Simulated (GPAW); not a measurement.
**Screening of a field by Bi2Se3 quintuple layer monolayer**

How does Bi2Se3 quintuple layer monolayer screen a perpendicular field?

Method: GPAW, PAW setups; layer in a repeated cell with vacuum, relaxation of atoms and in-plane cell, in the first sound run; inputs show where later runs differ, in GPAW 26.7.0.

### Step 1. The starting structure

The cell holds 5 atoms: 3 Se and 2 Bi. Cell: a = 4.190 Å, b = 4.190 Å, c = 23.200 Å, α = 90.0°, β = 90.0°, γ = 120.0°. Vacuum lies along c.

### Step 2. Relaxation

The atoms are relaxed first, since the surface dipole, and with it the work function, follows the positions of the outer layers.

File run.py:

```python
import json
import numpy as np
from ase import Atoms
from ase.filters import FrechetCellFilter
from ase.optimize import BFGS
from gpaw import GPAW, PW

slab = Atoms(
    ['Se', 'Bi', 'Se', 'Bi', 'Se'],
    positions=[
        [-0.00000, 2.41910, 8.00000],
        [2.09500, 1.20955, 9.65000],
        [0.00000, 0.00000, 11.60000],
        [-0.00000, 2.41910, 13.55000],
        [2.09500, 1.20955, 15.20000]],
    cell=[[4.19, 0.0, 0.0], [-2.095, 3.62865, 0.0], [0.0, 0.0, 23.2]],
    pbc=[True, True, True])

slab.calc = GPAW(mode=PW(600), xc='PBE', kpts={'size': (9, 9, 1), 'gamma': True},
                 occupations={'name': 'fermi-dirac', 'width': 0.05}, nbands='160%',
                 convergence={'density': 1e-05}, maxiter=200,
                 symmetry={'tolerance': 1e-3}, txt='slab.txt')
result = {}
# The in-plane cell is free; stress needs a cell that repeats along all three vectors
path = []
opt = BFGS(FrechetCellFilter(slab, mask=[1, 1, 0, 0, 0, 1]), maxstep=0.2)
opt.attach(lambda: path.append((slab.get_potential_energy(), slab.positions.tolist(), slab.get_forces().tolist())))
result['relaxed'] = bool(opt.run(fmax=0.02, steps=45))
result['path'] = path
result['cell'] = slab.cell.tolist()
print('in-plane lattice', slab.cell.cellpar().round(4)[[0, 1, 5]])
energy = slab.get_potential_energy()
fermi = slab.calc.get_fermi_level()
v = slab.calc.get_electrostatic_potential().mean((0, 1)) - fermi
n = slab.calc.get_pseudo_density().mean((0, 1))
L = slab.cell[2, 2]
z = np.arange(len(v)) * L / len(v)
low, high = slab.positions[:, 2].min(), slab.positions[:, 2].max()
below, above = np.interp([low - 5.8, high + 5.8], z, v)
slopes = [np.interp(x, z, np.gradient(v, z)) for x in (low - 5.8, high + 5.8)]
eps = np.array([[slab.calc.get_eigenvalues(k, s) for k in range(len(slab.calc.get_ibz_k_points()))]
                for s in range(slab.calc.get_number_of_spins())]) - fermi
top, bottom = eps[eps < 0].max(), eps[eps > 0].min()
dipole = slab.get_dipole_moment()[2]
print(f'energy {energy:.4f} eV, Fermi level {fermi:.4f} eV, dipole {dipole:.5f} e A')
print(f'potential 5.8 A off the faces, from the Fermi level: lower {below:.4f} eV, upper {above:.4f} eV')
print(f'slope of the potential there: lower {slopes[0]:.5f}, upper {slopes[1]:.5f} eV/A')
print(f'nearest levels on the mesh: {top:.4f} and {bottom:.4f} eV')
print('magnetic moment', round(slab.get_magnetic_moment(), 3))
result.update(energy=energy, fermi=fermi, dipole=dipole, below=below, above=above, slopes=slopes, edges=[top, bottom],
              z=z.tolist(), v=v.tolist(), n=n.tolist(), positions=slab.positions.tolist(),
              forces=slab.get_forces(apply_constraint=False).tolist(), moments=slab.get_magnetic_moments().tolist())
json.dump(result, open('result.json', 'w'))
```

Run with:

```console
> OMP_NUM_THREADS=1 OPENBLAS_NUM_THREADS=1 python run.py
```

Output:

```text
Step          Energy          fmax
BFGS:    0      -21.694929        0.558476
BFGS:    1      -21.711628        0.459832
BFGS:    2      -21.741425        0.097375
BFGS:    3      -21.741752        0.074229
BFGS:    4      -21.742804        0.078968
BFGS:    5      -21.743807        0.077797
BFGS:    6      -21.744448        0.048395
BFGS:    7      -21.744653        0.045131
BFGS:    8      -21.744781        0.049428
BFGS:    9      -21.745033        0.050682
BFGS:   10      -21.745414        0.041413
BFGS:   11      -21.745899        0.035721
BFGS:   12      -21.746074        0.015414
in-plane lattice [  4.1826   4.1826 120.    ]
energy -21.7461 eV, Fermi level -0.9426 eV, dipole 0.00019 e A
potential 5.8 A off the faces, from the Fermi level: lower 5.4857 eV, upper 5.4857 eV
slope of the potential there: lower 0.00001, upper -0.00001 eV/A
nearest levels on the mesh: -0.4965 and 0.3563 eV
magnetic moment 0.0
```

It took 31 min on 1 thread of Intel Xeon Platinum 8259CL at 2.50GHz (Skylake/Cascade Lake), shared host; peak memory 0.57 GiB.

Numbers from this step:

```
dipole along the normal                    : 1.93e-4 e·Å
levels nearest the Fermi level on the mesh : -0.4965, 0.3563 eV from the Fermi level
```

The electrostatic potential energy of an electron (without an applied field's), less the Fermi level, planar mean oscillates, so the rows of the table below give means over windows of 1.98 Å about each position, cut where the curve ends. Its maxima inside the range that stand out by 2 % of the span (Å: eV): 8.8: -3.99, 10.7: -0.393, 12.5: -0.393, 14.4: -3.99. Its minima: 8.1: -11.4, 9.6: -14.4, 11.6: -11.0, 13.6: -14.4, 15.1: -11.4.

Table of electrostatic potential energy of an electron (without an applied field's), less the Fermi level, planar mean by z; means over each step:

z (Å), electrostatic potential energy of an electron (without an applied field's), less the Fermi level, planar mean (eV) and a bar from the least value:
```
     0.99        5.5 ##############################
     2.97        5.5 ##############################
     4.95        5.5 ##############################
     6.93        2.3 #######################
     8.91       -9.1 
    10.89       -5.4 ########
    12.87       -6.5 #####
    14.85       -6.3 ######
    16.83        4.8 #############################
    18.81        5.5 ##############################
    20.79        5.5 ##############################
    22.77        5.5 ##############################
```

The pseudo valence density, planar mean oscillates, so the rows of the table below give means over windows of 1 Å about each position, cut where the curve ends. Its maxima inside the range that stand out by 2 % of the span (Å: e/Å³): 7.7: 0.248, 9.6: 0.974, 11.2: 0.276, 12.0: 0.276, 13.6: 0.974, 15.5: 0.248. Its minima: 8.1: 0.147, 10.7: 0.203, 11.7: 0.163, 12.5: 0.203, 15.1: 0.147.

Table of pseudo valence density, planar mean by z; means over each step:

```csv
z (Å),"pseudo valence density, planar mean (e/Å³)"
4,1.5e-5
5,2.6e-4
6,0.00517
7,0.0848
8,0.220
9,0.446
10,0.580
11,0.231
12,0.223
13,0.441
14,0.565
15,0.237
16,0.126
17,0.00921
18,4.9e-4
19,2.7e-5
```

The relaxation lowered the energy of the cell by 0.0511 eV (energies extrapolated to zero smearing; the optimiser's log prints free energies). The largest force left on a free atom is 0.015 eV/Å.

### Step 3. Plane waves, PBE

With the geometry fixed, the planar mean of the potential gives the vacuum level on each side.

This step: GPAW, PAW setups; slab in vacuum (GPAW 26.7.0).

The cell differs from the one that the last finished run ended in (c 23.200 → 23.031 Å).

run.py: that of step 2 with these lines changed.

```diff
@@ -3,4 +3,2 @@
 from ase import Atoms
-from ase.filters import FrechetCellFilter
-from ase.optimize import BFGS
 from gpaw import GPAW, PW
@@ -10,23 +8,16 @@
     positions=[
-        [-0.00000, 2.41910, 8.00000],
-        [2.09500, 1.20955, 9.65000],
-        [0.00000, 0.00000, 11.60000],
-        [-0.00000, 2.41910, 13.55000],
-        [2.09500, 1.20955, 15.20000]],
-    cell=[[4.19, 0.0, 0.0], [-2.095, 3.62865, 0.0], [0.0, 0.0, 23.2]],
-    pbc=[True, True, True])
+        [0.00000, 2.41480, 8.00000],
+        [2.09128, 1.20740, 9.56124],
+        [-0.00000, -0.00000, 11.51539],
+        [0.00000, 2.41480, 13.46953],
+        [2.09128, 1.20740, 15.03077]],
+    cell=[[4.18256, -0.0, 0.0], [-2.09128, 3.62221, 0.0], [0.0, 0.0, 23.0308]],
+    pbc=[True, True, False])
 
-slab.calc = GPAW(mode=PW(600), xc='PBE', kpts={'size': (9, 9, 1), 'gamma': True},
+slab.calc = GPAW(mode=PW(400), xc='PBE', kpts={'size': (9, 9, 1), 'gamma': True},
                  occupations={'name': 'fermi-dirac', 'width': 0.05}, nbands='160%',
                  convergence={'density': 1e-05}, maxiter=200,
+                 poissonsolver={'dipolelayer': 'xy'},
                  symmetry={'tolerance': 1e-3}, txt='slab.txt')
 result = {}
-# The in-plane cell is free; stress needs a cell that repeats along all three vectors
-path = []
-opt = BFGS(FrechetCellFilter(slab, mask=[1, 1, 0, 0, 0, 1]), maxstep=0.2)
-opt.attach(lambda: path.append((slab.get_potential_energy(), slab.positions.tolist(), slab.get_forces().tolist())))
-result['relaxed'] = bool(opt.run(fmax=0.02, steps=45))
-result['path'] = path
-result['cell'] = slab.cell.tolist()
-print('in-plane lattice', slab.cell.cellpar().round(4)[[0, 1, 5]])
 energy = slab.get_potential_energy()
```

Output:

```text
energy -21.6304 eV, Fermi level -0.9093 eV, dipole -0.00040 e A
potential 5.8 A off the faces, from the Fermi level: lower 5.4835 eV, upper 5.4898 eV
slope of the potential there: lower -0.00000, upper 0.00000 eV/A
nearest levels on the mesh: -0.4979 and 0.3577 eV
magnetic moment 0.0
```

Wall time 80 s (1 thread); peak memory 0.26 GiB.

This step gave:

* dipole along the normal: -4.04e-4 e·Å
* levels nearest the Fermi level on the mesh: -0.4979, 0.3577 eV from the Fermi level
* upper work function: 5.490 eV
* lower work function: 5.483 eV
* upper ionisation energy: 5.988 eV

The electrostatic potential energy of an electron (without an applied field's), less the Fermi level, planar mean oscillates, so the rows of the table below give means over windows of 1.92 Å about each position, cut where the curve ends. Its maxima inside the range that stand out by 2 % of the span (Å: eV): 8.7: -4.07, 10.7: -0.396, 12.4: -0.395, 14.3: -4.07. Its minima: 8.0: -11.4, 9.6: -14.4, 11.5: -11.0, 13.4: -14.4, 15.0: -11.4.

Table of electrostatic potential energy of an electron (without an applied field's), less the Fermi level, planar mean by z; means over each step:

```csv
z (Å),"electrostatic potential energy of an electron (without an applied field's), less the Fermi level, planar mean (eV)"
0.96,5.48
2.88,5.48
4.80,5.48
6.72,3.24
8.64,-8.56
10.56,-5.71
12.48,-5.73
14.40,-8.52
16.32,3.30
18.24,5.48
20.16,5.49
22.08,5.49
```

The pseudo valence density, planar mean oscillates, so the rows of the table below give means over windows of 1 Å about each position, cut where the curve ends. Its maxima inside the range that stand out by 2 % of the span (Å: e/Å³): 7.7: 0.245, 9.6: 0.968, 11.1: 0.276, 11.9: 0.276, 13.4: 0.968, 15.4: 0.245. Its minima: 7.9: 0.165, 10.7: 0.207, 11.5: 0.147, 12.4: 0.207, 15.1: 0.165.

Pseudo valence density, planar mean against z; means over each step:

```csv
z (Å),"pseudo valence density, planar mean (e/Å³)"
4,1.9e-5
5,3.5e-4
6,0.00695
7,0.101
8,0.228
9,0.497
10,0.520
11,0.227
12,0.226
13,0.499
14,0.516
15,0.230
16,0.108
17,0.00758
18,3.8e-4
19,2.1e-5
```

The layer is gapped, so the Fermi level lies somewhere inside the gap, set by smearing and numerics, and these work functions are no property of the material; the band edges below the vacuum level are. The potential is flat to 2.9e-6 eV/Å where it is read, so the vacuum is wide enough.

### Step 4. Field on

A uniform field along the normal polarises the slab; the atoms stay fixed, so this is the electronic response alone.

run.py: that of step 3 with these lines changed.

```diff
@@ -4,2 +4,3 @@
 from gpaw import GPAW, PW
+from gpaw.external import ConstantElectricField
 
@@ -20,2 +21,3 @@
                  poissonsolver={'dipolelayer': 'xy'},
+                 external=ConstantElectricField(-0.2, [0, 0, 1]),
                  symmetry={'tolerance': 1e-3}, txt='slab.txt')
```

Output:

```text
energy -21.6453 eV, Fermi level -0.9104 eV, dipole -0.14922 e A
potential 5.8 A off the faces, from the Fermi level: lower 4.5979 eV, upper 6.3802 eV
slope of the potential there: lower -0.00001, upper 0.00003 eV/A
nearest levels on the mesh: -0.4979 and 0.3571 eV
magnetic moment 0.0
```

It took 4.6 min on 1 thread; peak memory 0.45 GiB.

This step gave:

* dipole along the normal: -0.1492 e·Å
* levels nearest the Fermi level on the mesh: -0.4979, 0.3571 eV from the Fermi level
* potential below the slab, the applied field's own ramp left out: 4.598 eV from the Fermi level
* potential above the slab, the applied field's own ramp left out: 6.380 eV from the Fermi level

The electrostatic potential energy of an electron (without an applied field's), less the Fermi level, planar mean oscillates, so the rows of the table below give means over windows of 1.92 Å about each position, cut where the curve ends. Its maxima inside the range that stand out by 2 % of the span (Å: eV): 8.7: -4.61, 10.7: -0.561, 12.4: -0.230, 14.4: -3.51, 22.3: 6.38. Its minima: 8.0: -12.1, 9.6: -14.8, 11.5: -11.0, 13.4: -14.0, 15.0: -10.7.

Table of electrostatic potential energy of an electron (without an applied field's), less the Fermi level, planar mean by z; means over each step:

z (Å), electrostatic potential energy of an electron (without an applied field's), less the Fermi level, planar mean (eV) and a bar from the least value:
```
     0.96        4.7 ###########################
     2.88        4.6 ###########################
     4.80        4.6 ###########################
     6.72        2.4 ######################
     8.64       -9.1 
    10.56       -5.9 ######
    12.48       -5.5 #######
    14.40       -8.0 ##
    16.32        4.1 ##########################
    18.24        6.4 ##############################
    20.16        6.4 ##############################
    22.08        6.3 ##############################
```

Force by atom:

```csv
atom,x (eV/Å),y (eV/Å),z (eV/Å),size
Se1,0.0000,0.0000,0.0037,0.0038
Bi2,0.0000,0.0000,-0.0286,0.0286
Se3,0.0000,0.0000,0.0562,0.0562
Bi4,0.0000,0.0000,-0.0651,0.0651
Se5,0.0000,0.0000,0.0336,0.0336
```

The dipole is now -0.149 e Å, against -4.0e-4 in the run without a field.

### Step 5. In a field

run.py: that of step 4 with these lines changed.

```diff
@@ -21,3 +21,3 @@
                  poissonsolver={'dipolelayer': 'xy'},
-                 external=ConstantElectricField(-0.2, [0, 0, 1]),
+                 external=ConstantElectricField(-0.1, [0, 0, 1]),
                  symmetry={'tolerance': 1e-3}, txt='slab.txt')
```

Output:

```text
energy -21.6341 eV, Fermi level -0.9097 eV, dipole -0.07463 e A
potential 5.8 A off the faces, from the Fermi level: lower 5.0417 eV, upper 5.9331 eV
slope of the potential there: lower -0.00001, upper 0.00002 eV/A
nearest levels on the mesh: -0.4979 and 0.3575 eV
magnetic moment 0.0
```

Run time: 4.4 min. Hardware: 1 thread; peak memory 0.45 GiB.

This step gave:

```
dipole along the normal                                         : -0.07463 e·Å
levels nearest the Fermi level on the mesh                      : -0.4979, 0.3575 eV from the Fermi level
potential below the slab, the applied field's own ramp left out : 5.042 eV from the Fermi level
potential above the slab, the applied field's own ramp left out : 5.933 eV from the Fermi level
```

The electrostatic potential energy of an electron (without an applied field's), less the Fermi level, planar mean oscillates, so the rows of the table below give means over windows of 1.92 Å about each position, cut where the curve ends. Its maxima inside the range that stand out by 2 % of the span (Å: eV): 8.7: -4.34, 10.7: -0.478, 12.4: -0.313, 14.4: -3.79. Its minima: 8.0: -11.7, 9.6: -14.6, 11.5: -11.0, 13.4: -14.2, 15.0: -11.0.

The electrostatic potential energy of an electron (without an applied field's), less the Fermi level, planar mean by z; means over each step:

```csv
z (Å),"electrostatic potential energy of an electron (without an applied field's), less the Fermi level, planar mean (eV)"
0.96,5.09
2.88,5.04
4.80,5.03
6.72,2.83
8.64,-8.84
10.56,-5.80
12.48,-5.64
14.40,-8.24
16.32,3.72
18.24,5.92
20.16,5.93
22.08,5.91
```

The dipole is now -0.0746 e Å, against -4.0e-4 in the run without a field.

### Step 6. Field on

run.py: that of step 5 with these lines changed.

```diff
@@ -21,3 +21,3 @@
                  poissonsolver={'dipolelayer': 'xy'},
-                 external=ConstantElectricField(-0.1, [0, 0, 1]),
+                 external=ConstantElectricField(-0.05, [0, 0, 1]),
                  symmetry={'tolerance': 1e-3}, txt='slab.txt')
```

Output:

```text
energy -21.6313 eV, Fermi level -0.9094 eV, dipole -0.03730 e A
potential 5.8 A off the faces, from the Fermi level: lower 5.2642 eV, upper 5.7096 eV
slope of the potential there: lower -0.00001, upper 0.00002 eV/A
nearest levels on the mesh: -0.4979 and 0.3576 eV
magnetic moment 0.0
```

The job ended after 4 min (1 thread; peak memory 0.45 GiB).

### Step 7. Field on

run.py: that of step 6 with these lines changed.

```diff
@@ -21,3 +21,3 @@
                  poissonsolver={'dipolelayer': 'xy'},
-                 external=ConstantElectricField(-0.05, [0, 0, 1]),
+                 external=ConstantElectricField(0.05, [0, 0, 1]),
                  symmetry={'tolerance': 1e-3}, txt='slab.txt')
```

Output:

```text
energy -21.6313 eV, Fermi level -0.9094 eV, dipole 0.03729 e A
potential 5.8 A off the faces, from the Fermi level: lower 5.7096 eV, upper 5.2642 eV
slope of the potential there: lower -0.00002, upper 0.00001 eV/A
nearest levels on the mesh: -0.4979 and 0.3576 eV
magnetic moment 0.0
```

Elapsed: 4.1 min, on 1 thread; peak memory 0.45 GiB.

### Step 8. In a field

run.py: that of step 7 with these lines changed.

```diff
@@ -21,3 +21,3 @@
                  poissonsolver={'dipolelayer': 'xy'},
-                 external=ConstantElectricField(0.05, [0, 0, 1]),
+                 external=ConstantElectricField(0.1, [0, 0, 1]),
                  symmetry={'tolerance': 1e-3}, txt='slab.txt')
```

Output:

```text
energy -21.6341 eV, Fermi level -0.9097 eV, dipole 0.07463 e A
potential 5.8 A off the faces, from the Fermi level: lower 5.9331 eV, upper 5.0417 eV
slope of the potential there: lower -0.00002, upper 0.00001 eV/A
nearest levels on the mesh: -0.4979 and 0.3575 eV
magnetic moment 0.0
```

It took 4.3 min on 1 thread; peak memory 0.45 GiB.

The dipole is now 0.0746 e Å, against -4.0e-4 in the run without a field.

### Step 9. Field on

run.py: that of step 8 with these lines changed.

```diff
@@ -21,3 +21,3 @@
                  poissonsolver={'dipolelayer': 'xy'},
-                 external=ConstantElectricField(0.1, [0, 0, 1]),
+                 external=ConstantElectricField(0.2, [0, 0, 1]),
                  symmetry={'tolerance': 1e-3}, txt='slab.txt')
```

Output:

```text
energy -21.6453 eV, Fermi level -0.9104 eV, dipole 0.14921 e A
potential 5.8 A off the faces, from the Fermi level: lower 6.3802 eV, upper 4.5979 eV
slope of the potential there: lower -0.00003, upper 0.00001 eV/A
nearest levels on the mesh: -0.4979 and 0.3571 eV
magnetic moment 0.0
```

Elapsed: 3.8 min, on 1 thread; peak memory 0.45 GiB.

The electrostatic potential energy of an electron (without an applied field's), less the Fermi level, planar mean oscillates, so the rows of the table below give means over windows of 1 Å about each position, cut where the curve ends. Its maxima inside the range that stand out by 2 % of the span (Å: eV): 2.0: 6.38, 8.6: -3.51, 10.7: -0.230, 12.4: -0.561, 14.3: -4.61. Its minima: 8.0: -10.7, 9.6: -14.0, 11.5: -11.0, 13.4: -14.8, 15.0: -12.1.

Electrostatic potential energy of an electron (without an applied field's), less the Fermi level, planar mean against z; means over each step:

```csv
z (Å),"electrostatic potential energy of an electron (without an applied field's), less the Fermi level, planar mean (eV)"
0,6.05
1,6.38
2,6.38
3,6.38
4,6.38
5,6.37
6,6.23
7,3.79
8,-7.22
9,-7.29
10,-7.72
11,-4.08
12,-4.57
13,-7.88
14,-8.52
15,-8.67
16,1.92
17,4.46
18,4.59
19,4.60
20,4.60
21,4.60
22,4.60
```

The dipole is now 0.149 e Å, against -4.0e-4 in the run without a field.

(Part 1 of 2 ends here.)

[Logs are printed without paths, hosts, clocks, repeated set-up lines and the standing remarks that a program may print on its own settings, such as how far it seeks lower states.]

[Hosts, paths, dates, database ids (printed as entryN), source tags and the programs' standing remarks are cut or masked in the printed files.]
